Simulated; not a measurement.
**(NaCl)1(CaS)3 [001] superlattice, started as rocksalt type: phonon inputs changed**

Aim: a phonon run on (NaCl)1(CaS)3 [001] superlattice, started as rocksalt type at the usual settings, then tests of other inputs against it.

Calculated with an electronic-structure code; DFT LDA, scalar-relativistic, plane waves, PAW.

The structure was built from a prototype and need not be the compound's stable phase.

## (1) The structure

It takes space group P4/mmm (No. 123, tetragonal). The conventional cell has a = 3.919 Å, b = 3.919 Å, c = 11.113 Å, α = 90.00°, β = 90.00°, γ = 90.00°. Nearest to Ca lie 5 S at 2.76 to 2.77 Å and 1 Cl at 2.80 Å. Ca has 6 S at 2.77 to 2.79 Å nearest. Nearest to Cl lie 4 Na at 2.77 Å and 2 Ca at 2.80 Å. Nearest to Na lie 2 S at 2.76 Å and 4 Cl at 2.77 Å. Nearest to S lie 1 Na at 2.76 Å and 5 Ca at 2.77 to 2.79 Å. Nearest to S lie 6 Ca at 2.76 to 2.77 Å. Farther neighbours and most contacts between anions are not listed.

## (2) Modes at Γ

The cell comes from relaxations at this level that are not shown. The zone centre is the only wavevector solved here; it holds the modes that light can see, as far as symmetry allows. The response to a homogeneous field gives the Born charges and the dielectric tensor, and its change with displacement the Raman tensors.

input.yaml reads:

```yaml
crystal:
  lattice:
    - [2.7714211837, 2.7714211837, 0.0]
    - [-2.7714211837, 2.7714211837, 0.0]
    - [0.0, 0.0, 11.1126320627]
  atoms:
    - { symbol: Ca, position: [0.5, 0.5, 0.2515883554] }
    - { symbol: Ca, position: [0.0, 0.0, 0.5] }
    - { symbol: Ca, position: [0.5, 0.5, 0.7484116446] }
    - { symbol: Cl, position: [0.5, 0.5, 0.0] }
    - { symbol: Na, position: [0.0, 0.0, 0.0] }
    - { symbol: S, position: [0.0, 0.0, 0.2487923052] }
    - { symbol: S, position: [0.5, 0.5, 0.5] }
    - { symbol: S, position: [0.0, 0.0, 0.7512076948] }
kpoints:
  mp_grid: { grid: [8, 8, 2] }
hamiltonian:
  xc: lda
scf:
  occupations: { method: fixed }
output:
  eigenvalues: true
phonons:
  method: dfpt
  dielectric: true
  rigid_motions: translations
  raman: true
```

Command:

```sh
dft run input.yaml --threads 8 --pin off --max-ram 14336MiB --backend cpu --events-out ev --progress --plain --runs-dir out
```

Numbers of over 12 decimals in the logs are rounded to 6 here.

Log:

```text
Engine: dft, aarch64-unknown-linux-gnu
Pseudopotentials: kind: paw
Pseudopotential: Ca, paw, valence charge 10, recommended cutoff 420 eV (normal), Ca.paw
Pseudopotential: Cl, paw, valence charge 7, recommended cutoff 420 eV (normal), Cl.paw
Pseudopotential: Na, paw, valence charge 9, recommended cutoff 420 eV (normal), Na.paw
Pseudopotential: S, paw, valence charge 6, recommended cutoff 420 eV (normal), S.paw
Functional definition: SPW92
  exchange = slater_x
  correlation = pw_c
Crystal: 8 atoms, lattice volume = 170.707 Å³
Basis set: ecut = 420 eV, 3341 PW (Γ), exchange–correlation on 54×54×150 points (8 copies of the dense FFT grid, shifted against one another)
Bands: 40, of which v1, the nominal top of the filled ones, is band 32 counted from 1 (31 counted from 0)
Symmetry: 16 space group operations
k-points: 42 of 128 (irreducible under 2 space group operations, time reversal used)
Non-local potential: Ca, projectors of the file, l = 0: 3, l = 1: 2, l = 2: 2
Non-local potential: Cl, projectors of the file, l = 0: 2, l = 1: 2, l = 2: 2
Non-local potential: Na, projectors of the file, l = 0: 3, l = 1: 2, l = 2: 1
Non-local potential: S, projectors of the file, l = 0: 2, l = 1: 2, l = 2: 2
PAW form: soft (Blöchl's): semilocal exchange-correlation on the pseudo side does not see the compensation charge
PAW frozen core: Ca, regenerated for the run's functional, and the local potential with it (the file was generated under x = pbe(κ = 0.804, μ = 0.219515), c = pbe(β = 0.066725))
PAW frozen core: Cl, regenerated for the run's functional, and the local potential with it (the file was generated under x = pbe(κ = 0.804, μ = 0.219515), c = pbe(β = 0.066725))
PAW frozen core: Na, regenerated for the run's functional, and the local potential with it (the file was generated under x = pbe(κ = 0.804, μ = 0.219515), c = pbe(β = 0.066725))
PAW frozen core: S, regenerated for the run's functional, and the local potential with it (the file was generated under x = pbe(κ = 0.804, μ = 0.219515), c = pbe(β = 0.066725))
PAW one-centre angular grid: Ca, 110 points (default); XC on 64 Gauss nodes
PAW one-centre angular grid: Cl, 110 points (default); XC on 64 Gauss nodes
PAW one-centre angular grid: Na, 110 points (default); XC on 64 Gauss nodes
PAW one-centre angular grid: S, 110 points (default); XC on 64 Gauss nodes
Initial density: superposition of atomic densities (neutral atoms: chi_scale 0, normalization atom), corrected by the library's trained network
Initial wavefunctions: pseudopotential atomic-orbital guess
Functional: x = slater, c = lda
SCF iter   1: F=—  HF=-10454.260063 eV  |F-HF|=—  |Δ(HF+E_count)|=         —  Δρ=6.58e-3  dr2=6.94e-2  ethr=1.77e-3  ⟨swp⟩=5.3  Hψ=6736  notcnv=0  defer=232
preconditioner: auto → Resta (q_TF=auto, 2.317 Å⁻¹)  ε∞=4.0  [insulator: Δε(μ)=2.135 eV  Ē_g=9.360 eV  n_scr=32 (ndim 8)  ℏωp=16.1 eV  f_vac=0.000  ε∞_Penn≈4.0]
SCF iter   2: F=—  HF=-10454.240015 eV  |F-HF|=—  |Δ(HF+E_count)|=   2.00e-2  Δρ=3.27e-3  dr2=1.55e-2  ethr=1.08e-4  ⟨swp⟩=2.2  Hψ=3272  notcnv=0  defer=252
SCF iter   3: F=—  HF=-10454.235915 eV  |F-HF|=—  |Δ(HF+E_count)|=   4.10e-3  Δρ=6.68e-4  dr2=5.33e-4  ethr=2.41e-5  ⟨swp⟩=2.0  Hψ=2137  notcnv=0  defer=252
SCF iter   4: F=—  HF=-10454.235875 eV  |F-HF|=—  |Δ(HF+E_count)|=   4.07e-5  Δρ=1.10e-4  dr2=1.98e-5  ethr=8.33e-7  ⟨swp⟩=2.1  Hψ=1937  notcnv=0  defer=248
SCF iter   5: F=—  HF=-10454.235882 eV  |F-HF|=—  |Δ(HF+E_count)|=   7.05e-6  Δρ=3.70e-5  dr2=1.52e-6  ethr=3.09e-8  ⟨swp⟩=2.0  Hψ=2891  notcnv=0  defer=212
SCF iter   6: F=—  HF=-10454.235878 eV  |F-HF|=—  |Δ(HF+E_count)|=   3.97e-6  Δρ=6.25e-6  dr2=7.67e-8  ethr=2.38e-9  ⟨swp⟩=2.0  Hψ=2094  notcnv=0  defer=200
SCF iter   7: F=—  HF=-10454.235878 eV  |F-HF|=—  |Δ(HF+E_count)|=   3.89e-8  Δρ=1.51e-6  dr2=5.34e-9  ethr=1.20e-10  ⟨swp⟩=2.0  Hψ=2059  notcnv=0  defer=201
SCF iter   8: F=—  HF=-10454.235878 eV  |F-HF|=—  |Δ(HF+E_count)|=  7.64e-11  Δρ=4.08e-7  dr2=4.30e-10  ethr=8.34e-12  ⟨swp⟩=2.0  Hψ=2747  notcnv=0  defer=201
SCF iter   9: F=-10454.235878 eV  HF=-10454.235878 eV  |F-HF|=7.28e-12  |Δ(HF+E_count)|=  7.28e-12  Δρ=7.32e-8  dr2=1.33e-11  ethr=1.00e-12  ⟨swp⟩=19.5  Hψ=13091  notcnv=0
SCF 1 converged in 9 iterations: F = -10454.235878 eV  dr2 = 1.33e-11
  greatest PAW one-centre occupation: 0.999 electrons in one spin orbital (limit 2), on the Na atom at site 4 (counted from 0), in its partial waves of l = 0
DFPT response loops at Γ: preconditioner auto → Resta (q_TF=auto, 2.317 Å⁻¹)  ε∞=5.2 (no band partly filled); β = 1.00, the filter's whole step (`scf.mixing.beta` (0.50) is not read by the response loops at its default; to damp them type it under 1.00, their step now; it binds the ground state too); Broyden in place of MSR1
── the response to a field inside a basis, on 10×10×6 k-points: an SCF that follows is theirs, and a resumed run solves both again ──
Bands: 33, of which v1, the nominal top of the filled ones, is band 32 counted from 1 (31 counted from 0)
k-points: 45
Initial density: handed on by an earlier stage of this run
Initial wavefunctions: pseudopotential atomic-orbital guess (no wavefunctions were taken with the density)
Eigensolver: Dense (45 Hₖ)
SCF iter   1: F=—  HF=-10454.154611 eV  |F-HF|=—  |Δ(HF+E_count)|=         —  Δρ=3.15e-4  dr2=3.94e-5  ethr=1.00e-1
preconditioner: auto → Resta (q_TF=auto, 2.317 Å⁻¹)  ε∞=3.2  [insulator: Δε(μ)=2.378 eV  Ē_g=13.491 eV  n_scr=32 (ndim 8)  ℏωp=20.1 eV  f_vac=0.000  ε∞_Penn≈3.2]
SCF iter   2: F=—  HF=-10454.154621 eV  |F-HF|=—  |Δ(HF+E_count)|=   1.07e-5  Δρ=1.66e-4  dr2=1.18e-5  ethr=6.15e-8
SCF iter   3: F=—  HF=-10454.154626 eV  |F-HF|=—  |Δ(HF+E_count)|=   4.71e-6  Δρ=1.06e-5  dr2=1.50e-7  ethr=1.85e-8
SCF iter   4: F=—  HF=-10454.154626 eV  |F-HF|=—  |Δ(HF+E_count)|=   1.49e-8  Δρ=3.13e-6  dr2=1.16e-8  ethr=2.35e-10
SCF iter   5: F=—  HF=-10454.154626 eV  |F-HF|=—  |Δ(HF+E_count)|=   2.33e-9  Δρ=5.81e-7  dr2=8.53e-10  ethr=1.82e-11
SCF iter   6: F=-10454.154626 eV  HF=-10454.154626 eV  |F-HF|=9.09e-12  |Δ(HF+E_count)|=  7.64e-11  Δρ=1.25e-7  dr2=3.39e-11  ethr=1.33e-12
SCF 1 converged in 6 iterations: F = -10454.154626 eV  dr2 = 3.39e-11
DFPT response loops at Γ: preconditioner auto → Resta (q_TF=auto, 2.317 Å⁻¹)  ε∞=5.0 (no band partly filled); β = 1.00, the filter's whole step (`scf.mixing.beta` (0.50) is not read by the response loops at its default; to damp them type it under 1.00, their step now; it binds the ground state too); Broyden in place of MSR1
DFPT response loops at Γ: mixed as the last ones told, above
[...]
0.000000     4.766843     0.000000
        0.000000     0.000000     4.295472
  ε⁰ (static dielectric tensor: ions relaxed, cell fixed):
       10.132019    -0.000000     0.000000
       -0.000000    10.132019    -0.000000
        0.000000    -0.000000     9.108697
  ε⁰ − ε∞ (ionic part):
        5.365176    -0.000000     0.000000
       -0.000000     5.365176    -0.000000
        0.000000    -0.000000     4.813225
  softest optical mode at Γ: 79.06 cm⁻¹; the repairs (sum rule, projections) moved no ω² at Γ by more than (2.14 cm⁻¹)²
  Born effective charges Z* (e; rows j = field, columns β = displacement):
    site 0:
         2.43202   -0.00000   -0.00000
        -0.00000    2.43202    0.00000
        -0.00000   -0.00000    2.16842
    site 1:
         2.34163    0.00000    0.00000
        -0.00000    2.34163    0.00000
         0.00000    0.00000    1.85108
    site 2:
         2.43202    0.00000    0.00000
        -0.00000    2.43202   -0.00000
         0.00000    0.00000    2.16842
    site 3:
        -1.04671   -0.00000    0.00000
         0.00000   -1.04671    0.00000
         0.00000    0.00000   -2.03537
    site 4:
         1.03480   -0.00000    0.00000
        -0.00000    1.03480    0.00000
         0.00000    0.00000    1.37314
    site 5:
        -2.44387   -0.00000   -0.00000
         0.00000   -2.44387    0.00000
         0.00000   -0.00000   -1.81167
    site 6:
        -2.30601    0.00000    0.00000
         0.00000   -2.30601    0.00000
         0.00000    0.00000   -1.90234
    site 7:
        -2.44387    0.00000    0.00000
         0.00000   -2.44387    0.00000
         0.00000    0.00000   -1.81167
  Z* charge neutrality: 1.436e-2 e pre-enforcement
  solved inside a basis spanned on kpoints, on 10×10×6 k-points transformed towards the longest dipole: ε∞ is read to err by 1.9e-2, Z* by 2.0e-2 e (field_mesh: kpoints solves on kpoints); Z* is corrected for what the basis lacks
  Raman tensors (in the event stream and the table raman_tensors.tsv): an entry may err by 6.2e-2 Å², one of the second-order susceptibility by 6.0e-19 pm/V (basis, points and sum rule); their sum over the sites missed zero by 1.110e-16 Å² ahead of its enforcement
  optical modes at Γ without the LO–TO term, one row a degenerate level:
      ω (cm⁻¹)  modes    IR ((D/Å)²/amu)  static Raman (Å⁴/amu)  depolarisation
         79.06      2             0.0083                 0.0000               —
         81.08      2             0.0000                 0.0048           0.750
        114.31      2             0.0005                 0.0000               —
        171.34      1             0.1124                 0.0000               —
        177.66      1             0.0000                 6.6504           0.006
        179.06      2             4.7388                 0.0000               —
        180.50      1             1.0022                 0.0000               —
        215.20      1            13.2683                 0.0000               —
        247.33      2            40.5196                 0.0000               —
        248.84      2             0.0000                 0.1455           0.750
        252.24      1             0.6924                 0.0000               —
        255.46      2             3.0849                 0.0000               —
        270.42      1             0.0000                 5.0580           0.084
        281.74      1             4.2268                 0.0000               —
  optical modes at Γ + LO–TO along q̂ = [1.0000, 0.0000, 0.0000]:
      ω (cm⁻¹)  modes    IR ((D/Å)²/amu)  static Raman (Å⁴/amu)  depolarisation
         79.06      1             0.0042                 0.0000               —
         79.09      1             0.0008                 0.0000               —
         81.08      2             0.0000                 0.0048           0.750
        114.31      1             0.0003                 0.0000               —
        114.31      1             0.0000                 0.0000               —
        171.34      1             0.1124                 0.0000               —
        177.66      1             0.0000                 6.6504           0.006
        179.06      1             2.3694                 0.0000               —
        180.50      1             1.0022                 0.0000               —
        184.59      1             0.2366                 0.0000               —
        215.20      1            13.2683                 0.0000               —
        247.33      1            20.2598                 0.0000               —
        248.84      2             0.0000                 0.1455           0.750
        252.24      1             0.6924                 0.0000               —
        254.86      1             0.0081                 0.0000               —
        255.46      1             1.5424                 0.0000               —
        270.42      1             0.0000                 5.0580           0.084
        281.74      1             4.2268                 0.0000               —
        350.47      1            23.9306                 0.0000               —
  optical modes at Γ + LO–TO along q̂ = [0.0000, 1.0000, 0.0000]:
      ω (cm⁻¹)  modes    IR ((D/Å)²/amu)  static Raman (Å⁴/amu)  depolarisation
         79.06      1             0.0042                 0.0000               —
         79.09      1             0.0008                 0.0000               —
         81.08      2             0.0000                 0.0048           0.750
        114.31      1             0.0003                 0.0000               —
        114.31      1             0.0000                 0.0000               —
        171.34      1             0.1124                 0.0000               —
        177.66      1             0.0000                 6.6504           0.006
        179.06      1             2.3694                 0.0000               —
        180.50      1             1.0022                 0.0000               —
        184.59      1             0.2366                 0.0000               —
        215.20      1            13.2683                 0.0000               —
        247.33      1            20.2598                 0.0000               —
        248.84      2             0.0000                 0.1455           0.750
        252.24      1             0.6924                 0.0000               —
        254.86      1             0.0081                 0.0000               —
        255.46      1             1.5424                 0.0000               —
        270.42      1             0.0000                 5.0580           0.084
        281.74      1             4.2268                 0.0000               —
        350.47      1            23.9306                 0.0000               —
  optical modes at Γ + LO–TO along q̂ = [0.0000, 0.0000, 1.0000]:
      ω (cm⁻¹)  modes    IR ((D/Å)²/amu)  static Raman (Å⁴/amu)  depolarisation
         79.06      2             0.0083                 0.0000               —
         81.08      2             0.0000                 0.0048           0.750
        114.31      2             0.0005                 0.0000               —
        171.55      1             0.0055                 0.0000               —
        177.66      1             0.0000                 6.6504           0.006
        179.06      2             4.7388                 0.0000               —
        182.41      1             0.0543                 0.0000               —
        247.33      2            40.5196                 0.0000               —
        248.04      1             0.5164                 0.0000               —
        248.84      2             0.0000                 0.1455           0.750
        255.46      2             3.0849                 0.0000               —
        262.53      1             1.3119                 0.0000               —
        270.42      1             0.0000                 5.0580           0.084
        338.00      1            17.4141                 0.0000               —
[key lines of the parts left out:]
SCF converged after 9 iterations
Free energy (F): -10454.235878 eV
Fermi energy:    5.734669 eV
```

Run time: 4.6 min. Hardware: 8 threads of Arm Neoverse V2, shared host; peak memory 3.1 GiB; 34 min of CPU time.

The column dr2 measures how far the density is from self-consistency, as an energy; F and HF (Harris–Foulkes) agree once it is small.

Numbers from this step:

```
gap on the k-mesh                                       : 2.218 eV
volume per atom                                         : 21.34 Å³
sum-rule residual before enforcement                    : 6.47e-5 eV/Å²
miss of the charge sum rule                             : 0.01436 e
estimated error of the dielectric tensor                : 0.01900
estimated error of the Born charges                     : 0.01985 e
point group                                             : 4/mmm
highest optical mode at the zone centre (no LO-TO term) : 281.7 cm⁻¹
lowest optical zone-centre mode                         : 79.06 cm⁻¹
mean high-frequency dielectric constant                 : 4.610
largest Born charge (third of the trace)                : 2.344 e
mean static dielectric constant                         : 9.791
top of the zone-centre spectrum with the field          : 350.5 cm⁻¹
```

Without the LO-TO term. Patterns of degenerate modes are one choice out of their space. Modes at Γ, with each element's share of the kinetic energy:

```csv
mode,frequency (cm⁻¹),symmetry,Ca %,Cl %,Na %,S %
1,0.0,acoustic,44,13,8,35
2,0.0,acoustic,44,13,8,35
3,0.0,acoustic,44,13,8,35
4,79.1,Eu,16,42,31,11
5,79.1,Eu,16,42,31,11
6,81.1,Eg,58,0,0,42
7,81.1,Eg,58,0,0,42
8,114.3,Eu,56,3,3,39
9,114.3,Eu,56,3,3,39
10,171.3,A2u,43,23,15,19
11,177.7,A1g,58,0,0,42
12,179.1,Eu,0,42,58,0
13,179.1,Eu,0,42,58,0
14,180.5,A2u,24,30,34,12
15,215.2,A2u,29,20,33,18
16,247.3,Eu,43,0,0,57
17,247.3,Eu,43,0,0,57
18,248.8,Eg,42,0,0,58
19,248.8,Eg,42,0,0,58
20,252.2,A2u,35,10,5,50
21,255.5,Eu,42,0,0,58
22,255.5,Eu,42,0,0,58
23,270.4,A1g,42,0,0,58
24,281.7,A2u,25,4,5,66
```

Displacements in mode 5 (79.1 cm⁻¹), the largest set to 1:
```
Ca1 -0.16  0.01  0.00
Ca2 -0.49  0.03  0.00
Ca3 -0.16  0.01  0.00
Cl4  0.94 -0.06  0.00
Na5  1.00 -0.06  0.00
S6  -0.14  0.01  0.00
S7  -0.47  0.03  0.00
S8  -0.14  0.01  0.00
```

Displacements in mode 24 (281.7 cm⁻¹), the largest set to 1:
```
Ca1  0.00  0.00 -0.20
Ca2  0.00  0.00 -0.47
Ca3  0.00  0.00 -0.20
Cl4  0.00  0.00 -0.25
Na5  0.00  0.00  0.31
S6   0.00  0.00  0.08
S7   0.00  0.00  1.00
S8   0.00  0.00  0.08
```

Before it was imposed, the acoustic sum rule was missed by 6.5e-5 eV/Å² and the charge sum rule by 0.014 e. Small misses are needed for a sound result but don't prove that mesh and cutoff are converged. The lowest optical mode is real, 79.1 cm⁻¹.

The log warns of the k mesh: “the force constants stand on the 8×8×2 k-mesh, whose period is 12.42 times the interband length at k = (0.0000, 0.0000, 0.0000), direct gap 2.218 eV, under 14: take them and everything formed from them as unconverged”.

## (3) Test: a path without a q mesh

The change under test: a path without a q mesh. Against the base run the input also has no field response, no Raman tensors and a cap on SCF iterations.

Edit input.yaml of step 2 so:

```diff
@@ -20,2 +20,3 @@
   occupations: { method: fixed }
+  max_iter: 50
 output:
@@ -24,4 +25,2 @@
   method: dfpt
-  dielectric: true
-  rigid_motions: translations
-  raman: true
+  qpath: { path: [[0, 0, 0], [0.5, 0, 0]], npoints: 10 }
```

Log:

```text
Error: invalid value for `phonons.qpath`: set with method: dfpt but no qmesh — the dispersion is interpolated from the force constants that qmesh's solves give; without qmesh the run has at most the zone centre's force constants, and it interpolates nothing from them; set qmesh ([4, 4, 4], say), the mesh of wave vectors that is solved, alongside qpath
```

Run time: 0.02 s. Hardware: 8 threads; peak memory 0.031 GiB.

The input was rejected at the start.

The program's message: “Error: invalid value for `phonons.qpath`: set with method: dfpt but no qmesh — the dispersion is interpolated from the force constants that qmesh's solves give; without qmesh the run has at most the z …”

The fault put into the input: a path without a q mesh.

(Continued in part 2 of 2.)

[Logs are printed without paths, hosts, clocks, repeated set-up lines and the standing remarks that a program may print on its own settings, such as how far it seeks lower states.]

[Hosts, paths, dates, database ids (printed as entryN), source tags and the programs' standing remarks are cut or masked in the printed files.]
